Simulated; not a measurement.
# The gap of Hf2CO2/Hf2CO2 (MXene multilayer): a ladder of methods and an error budget, part 2 of 2

The study climbs from cheap functionals to G0W0 on Hf2CO2/Hf2CO2 (MXene multilayer) and then asks what each convergence step is worth.

Density functionals, hybrids, G0W0, plane waves, PAW. Known limits of the many-body steps: not at the basis limit; coarse mesh for a sheet; no spin-orbit coupling.

So far. Step 4 (PBE+SOC): The gap stands −0.04 eV against PBE. Step 5 (HSE06): The gap stands +0.77 eV against PBE.

## 6. G0W0, 6×6×1 mesh, 119 empty bands, screening to 25 eV

Now the one-shot GW correction: screening in the RPA, then the self-energy of the levels asked for.

This step: G0W0 on PBE, plane waves, PAW.

File input.yaml:

```yaml
crystal:
  lattice:
    - [3.2976066903, 0.0, 0.0]
    - [-1.6488033452, 2.8558111655, 0.0]
    - [0.0, 0.0, 44.8]
  atoms:
    - { symbol: C, position: [0.0, 0.0, 0.4307675637] }
    - { symbol: Hf, position: [0.3333333333, 0.6666666667, 0.4614024845] }
    - { symbol: Hf, position: [0.6666666667, 0.3333333333, 0.4001928787] }
    - { symbol: O, position: [0.6666666667, 0.3333333333, 0.4808278498] }
    - { symbol: O, position: [0.3333333333, 0.6666666667, 0.379651589] }
    - { symbol: C, position: [0.0, 0.0, 0.5692324363] }
    - { symbol: Hf, position: [0.3333333333, 0.6666666667, 0.5998071213] }
    - { symbol: Hf, position: [0.6666666667, 0.3333333333, 0.5385975155] }
    - { symbol: O, position: [0.6666666667, 0.3333333333, 0.620348411] }
    - { symbol: O, position: [0.3333333333, 0.6666666667, 0.5191721502] }
  periodic: [true, true, false]
kpoints:
  mp_grid: { grid: [6, 6, 1] }
hamiltonian:
  xc: pbe
scf:
  occupations: { method: fixed }
gw:
  n_empty_bands: 119
  ecut_chi: 25
  qp_bands: [v3, c3]
  qp_kpoints: band_edges
  screening: { model: contour_deformation }
```

The run is started by

```
dft run input.yaml --threads 4 --pin off --max-ram 17510MiB --backend cpu --events-out ev --progress --plain --runs-dir out
```

Numbers of over 12 decimals in the logs are rounded to 6 here.

What it wrote:

```text
[...]
Crystal: 10 atoms, lattice volume = 421.897 Å³
Basis set: ecut = 420 eV, 8393 PW (Γ)
Bands: 82, of which v1, the nominal top of the filled ones, is band 68 counted from 1 (67 counted from 0)
Symmetry: 12 space group operations
[...]
k-points: 7 of 36
[...]
1    67     -6.0911   -18.6170     2.3392   -16.6068  0.7628    -5.7645    -5.7621  root
[...]
6    68     -7.6769   -21.7932     3.7986   -17.9170  0.7309    -7.7546    -7.7544  root
     6    69     -2.9157   -11.9168    -4.0532   -17.1407  0.7706    -1.6943    -1.7449  root
     6    70     -2.7856   -11.9079    -4.1445   -17.2563  0.7675    -1.5242    -1.5817  root
     6    71     -1.8428   -10.7931    -4.4086   -16.4431  0.7553    -0.5342    -0.6014  root
[key lines of the parts left out:]
SCF converged after 9 iterations
Free energy (F): -65669.737379 eV
Fermi energy:    -5.294232 eV
```

Run time: 75 s. Hardware: 4 threads of Arm Neoverse V2, shared host; peak memory 1.4 GiB; 4.8 min of CPU time.

Numbers from this step:

| Property | Result |
| --- | --- |
| bands summed | 187 |
| plane waves in the screening matrix | 151 |
| G0W0 gap on the mesh | 1.341 eV |
| k of the valence top | 0, 0, 0 |
| k of the conduction bottom | 0, -0.5, 0 |
| starting gap on the mesh | 0.7678 eV |
| least direct G0W0 gap on the computed points | 2.662 eV |

The gap on the mesh goes from 0.77 eV to 1.34 eV, a correction of +0.57 eV. Between the two edge states, bare exchange in place of the xc potential would open the gap by 6.06 eV, and correlation takes back 5.49 eV.

## 7. G0W0, 6×6×1 mesh, 289 empty bands, screening to 45 eV

Another rung: the empty bands reach about as high as the screening cutoff, so the two stay in balance.

Changes to input.yaml since step 6:

```diff
@@ -23,5 +23,6 @@
   occupations: { method: fixed }
+  convergence: { dr2_threshold: 1.0e-10 }
 gw:
-  n_empty_bands: 119
-  ecut_chi: 25
+  n_empty_bands: 289
+  ecut_chi: 45.0
   qp_bands: [v3, c3]
```

What it wrote:

```text
[...]
Crystal: 10 atoms, lattice volume = 421.897 Å³
Basis set: ecut = 420 eV, 8393 PW (Γ)
Bands: 82, of which v1, the nominal top of the filled ones, is band 68 counted from 1 (67 counted from 0)
Symmetry: 12 space group operations
[...]
k-points: 7 of 36
[...]
SCF iter   1: F=—  HF=-65669.766272 eV  |F-HF|=—  |Δ(HF+E_count)|=         —  Δρ=3.80e-3  dr2=2.05e-1  ethr=1.77e-3  ⟨swp⟩=6.0  Hψ=2769  notcnv=0  defer=84
[...]
SCF iter  13: F=-65669.737379 eV  HF=-65669.737379 eV  |F-HF|=2.04e-10  |Δ(HF+E_count)|=  3.06e-10  Δρ=9.59e-8  dr2=5.29e-11  ethr=1.00e-12  ⟨swp⟩=20.9  Hψ=3505  notcnv=0
SCF 1 converged in 13 iterations: F = -65669.737379 eV  dr2 = 5.29e-11
[...]
G₀W₀ screening: q 1/7
[... further progress lines ...]
SCF converged after 13 iterations
Free energy (F): -65669.737379 eV
[...]
Internal energy: -65669.737379 eV  (E = F + TS)
E sigma→0 (E₀):  -65669.737379 eV
Fermi energy:    -5.293985 eV
[...]
--- Band table (eV; the first three rows and the last of 7) ---
  k-point 0: bands = [... 64 lower, -5.3388, -5.3388, -5.2940, -5.2940, -3.1941, -3.1941, -3.0415, -3.0415, ... 10 higher]
  k-point 1: bands = [... 64 lower, -6.3335, -6.1808, -6.0909, -5.9587, -3.5703, -3.4110, -2.3249, -2.2970, ... 10 higher]
  k-point 2: bands = [... 64 lower, -6.8272, -6.5562, -6.5145, -6.4926, -4.2087, -3.7580, -1.7404, -1.5125, ... 10 higher]
  k-point 6: bands = [... 64 lower, -7.7308, -7.7078, -7.6767, -7.6767, -2.9155, -2.7853, -1.8426, -1.8426, ... 10 higher]
  ° read free of the cell's end (the report's vacuum.weakly_bound_levels)
[...]
bands read: the sum over 357 bands ends inside a degenerate multiplet in 1 slot, whose members it reads at an even weight; the widest, k=6: bands 357 to 358 (counted from 1) at 1/2 each
[...]
0    66     -5.3388   -19.5820     2.2118   -17.5149  0.7545    -5.1946    -5.1942  root
     0    67     -5.2940   -19.6954     2.2327   -17.6128  0.7548    -5.1443    -5.1439  root
     0    68     -5.2940   -19.6954     2.2327   -17.6128  0.7548    -5.1443    -5.1439  root
     0    69     -3.1941   -11.5332    -4.2483   -16.6878  0.7696    -2.2627    -2.2878  root
     0    70     -3.1941   -11.5332    -4.2483   -16.6878  0.7696    -2.2627    -2.2878  root
     0    71     -3.0415   -11.7178    -4.2691   -16.9164  0.7668    -2.0840    -2.1119  root
     1    66     -6.1808   -21.5022     3.1172   -18.3666  0.7461    -6.1993    -6.1992  root
     1    67     -6.0909   -18.6170     2.0796   -16.6068  0.7514    -6.0216    -6.0215  root
     1    68     -5.9587   -18.8979     2.1167   -16.8701  0.7526    -5.8699    -5.8697  root
     1    69     -3.5703   -11.6991    -3.9250   -16.4496  0.7699    -2.7255    -2.7449  root
     1    70     -3.4110   -11.9920    -3.8389   -16.6668  0.7675    -2.5544    -2.5750  root
     1    71     -2.3249   -11.9442    -4.4530   -17.3649  0.7576    -1.3239    -1.3572  root
     2    66     -6.5562   -18.8010     2.4032   -16.4160  0.7462    -6.5381    -6.5381  root
     2    67     -6.5145   -20.8943     3.0348   -17.8331  0.7446    -6.5409    -6.5409  root
     2    68     -6.4926   -18.9462     2.4175   -16.5532  0.7470    -6.4680    -6.4680  root
     2    69     -4.2087   -12.1840    -3.4341   -16.3813  0.7715    -3.4307    -3.4455  root
     2    70     -3.7580   -12.9320    -3.3420   -17.1000  0.7641    -2.9123    -2.9319  root
     2    71     -1.7404   -11.0947    -4.7607   -16.8199  0.7478    -0.7515    -0.7760  root
     3    66     -6.6344   -21.1441     3.1776   -17.9348  0.7424    -6.6662    -6.6661  root
     3    67     -6.5184   -19.2907     2.5811   -16.7227  0.7459    -6.5053    -6.5053  root
     3    68     -6.5124   -19.5025     2.6327   -16.8802  0.7460    -6.5020    -6.5020  root
     3    69     -4.5262   -12.2794    -3.2510   -16.2582  0.7725    -3.7855    -3.7984  root
     3    70     -3.9155   -13.1036    -3.2197   -17.1417  0.7633    -3.0778    -3.0972  root
     3    71     -1.7997   -11.1599    -4.7880   -16.9244  0.7442    -0.8040    -0.8233  root
[...]
4    70     -3.2595   -12.0151    -3.9561   -16.8551  0.7648    -2.3513    -2.3757  root
     4    71     -2.3387   -12.3889    -4.0883   -17.4276  0.7529    -1.3574    -1.3882  root
     6    66     -7.7078   -18.6827     2.9985   -15.6074  0.7269    -7.7848    -7.7845  root
     6    67     -7.6767   -21.7931     3.7489   -17.9170  0.7178    -7.8044    -7.8040  root
     6    68     -7.6767   -21.7931     3.7489   -17.9170  0.7178    -7.8044    -7.8040  root
     6    69     -2.9155   -11.9167    -4.2835   -17.1407  0.7633    -1.9455    -1.9750  root
     6    70     -2.7853   -11.9079    -4.3919   -17.2563  0.7605    -1.7958    -1.8288  root
     6    71     -1.8426   -10.7931    -4.7155   -16.4431  0.7493    -0.8744    -0.9081  root
```

The job ended after 2.8 min (4 threads; peak memory 2.5 GiB).

Numbers from this step:

| Item | Value |
| --- | --- |
| bands summed | 357 |
| plane waves in the screening matrix | 271 |
| q-points in the mesh | 36 |
| G0W0 gap on the mesh | 1.345 eV |
| k of the valence top | 0, 0, 0 |
| k of the conduction bottom | 0, -0.5, 0 |
| starting gap on the mesh | 0.7678 eV |
| Z at the valence top | 0.7548 |
| Z at the conduction bottom | 0.7725 |
| least direct G0W0 gap on the computed points | 2.704 eV |

Against the run with 6×6×1 mesh, 119 empty bands, screening to 25 eV, the gap moves by +0.005 eV.

Limits: finite bands, cutoff and mesh; coarse mesh for a sheet; no spin-orbit coupling. v1 is the top filled band, c1 the lowest empty one. Levels before and after the correction, in eV, zero at the valence-band top of each column:

|  | conduction bottom | valence top |
| --- | --- | --- |
| Kohn-Sham | 0.77 | 0.00 |
| G0W0 | 1.35 | 0.00 |

|  | level | occupation | energy (eV) |
| --- | --- | --- | --- |
| Kohn-Sham | Γ v3 | 2 | -0.045 |
| Kohn-Sham | Γ v2-v1 | 2 | 0.000 |
| Kohn-Sham | Γ c1-c2 | 0 | 2.100 |
| Kohn-Sham | Γ c3 | 0 | 2.253 |
| Kohn-Sham | (0 -0.5 0) v3 | 2 | -1.340 |
| Kohn-Sham | (0 -0.5 0) v2 | 2 | -1.224 |
| Kohn-Sham | (0 -0.5 0) v1 | 2 | -1.218 |
| Kohn-Sham | (0 -0.5 0) c1 | 0 | 0.768 |
| Kohn-Sham | (0 -0.5 0) c2 | 0 | 1.378 |
| Kohn-Sham | (0 -0.5 0) c3 | 0 | 3.494 |
| G0W0 | Γ v3 | 2 | -0.050 |
| G0W0 | Γ v2-v1 | 2 | 0.000 |
| G0W0 | Γ c1-c2 | 0 | 2.856 |
| G0W0 | Γ c3 | 0 | 3.032 |
| G0W0 | (0 -0.5 0) v3 | 2 | -1.522 |
| G0W0 | (0 -0.5 0) v2 | 2 | -1.361 |
| G0W0 | (0 -0.5 0) v1 | 2 | -1.358 |
| G0W0 | (0 -0.5 0) c1 | 0 | 1.345 |
| G0W0 | (0 -0.5 0) c2 | 0 | 2.047 |
| G0W0 | (0 -0.5 0) c3 | 0 | 4.321 |

The parts of the quasiparticle energy at the two band edges (eV; QP = start + Σx + Σc − Vxc):

| run | edge | start | Σx | Σc | Vxc | Z | QP |
| --- | --- | --- | --- | --- | --- | --- | --- |
| 187 bands | valence top | -5.29 | -19.70 | 2.44 | -17.61 | 0.77 | -4.93 |
| 187 bands | conduction bottom | -4.53 | -12.28 | -3.04 | -16.26 | 0.78 | -3.59 |
| 357 bands | valence top | -5.29 | -19.70 | 2.23 | -17.61 | 0.75 | -5.14 |
| 357 bands | conduction bottom | -4.53 | -12.28 | -3.25 | -16.26 | 0.77 | -3.80 |

## 8. The ladder

Times are wall times on 4 threads of Arm Neoverse V2, shared host, good to a factor of about two. G0W0 rows are gaps on the mesh, lowered by the amount that the mesh misses the start's edges, a rough step that assumes the same correction there.

| level | gap (eV) | least direct gap (eV) | time |
| --- | --- | --- | --- |
| PBE | 0.77 | 1.99 | 11 s |
| PBE+SOC | 0.73 | 1.92 | 63 s |
| HSE06 | 1.54 | 2.91 | 2.7 min |
| G0W0@PBE (119 empty bands) | 1.34 | - | 75 s |
| G0W0@PBE (289 empty bands) | 1.35 | - | 2.8 min |

## 9. Adding up the best estimate

| term | eV | running total (eV) |
| --- | --- | --- |
| G0W0 on the mesh, top rung | 1.345 | 1.345 |
| to the limit, by a line in one over the bands through the two top rungs | +0.005 | 1.351 |
| spin-orbit change, from PBE | −0.037 | 1.314 |

## 10. What came out

| Item | Value |
| --- | --- |
| PBE gap | 0.77 eV, indirect |
| HSE06 | 1.54 eV |
| G0W0, top rung on the mesh | 1.35 eV |
| best estimate, G0W0@PBE with spin-orbit change | 1.31 eV |
| GW settings of the top rung | 6×6×1 mesh, 289 empty bands, screening to 45 eV |
| known limits | one-shot GW, static lattice; one k mesh, untested; coarse mesh for a sheet |

What this shows: The best estimate for G0W0@PBE is 1.31 eV, indirect by PBE+SOC, against 0.73 eV at the start (both with spin-orbit coupling). The limit rests on the two highest rungs, unchecked by another pair. Among the functionals HSE06 comes nearest: +0.19 eV from the estimate without its spin-orbit term (1.35 eV). All runs took 10 min, 40 % of it in G0W0. The mesh in the plane is coarse for a sheet; gap and any exciton binding can still move on denser ones.

[Paths, hosts, dates, memory and timing lines, banners, echoed tables and standing remarks are left out of the program output.]

[Logs are printed without paths, hosts, clocks, repeated set-up lines and the standing remarks that a program may print on its own settings, such as how far it seeks lower states.]

[Runs of the session that timed out or met a known fault of the program may be left out.]

[Cells called generated may have been cut or substituted from an entry of the Crystallography Open Database or the Materials Project.]

[Hosts, paths, dates, database ids (printed as entryN), source tags and the programs' standing remarks are cut or masked in the printed files.]
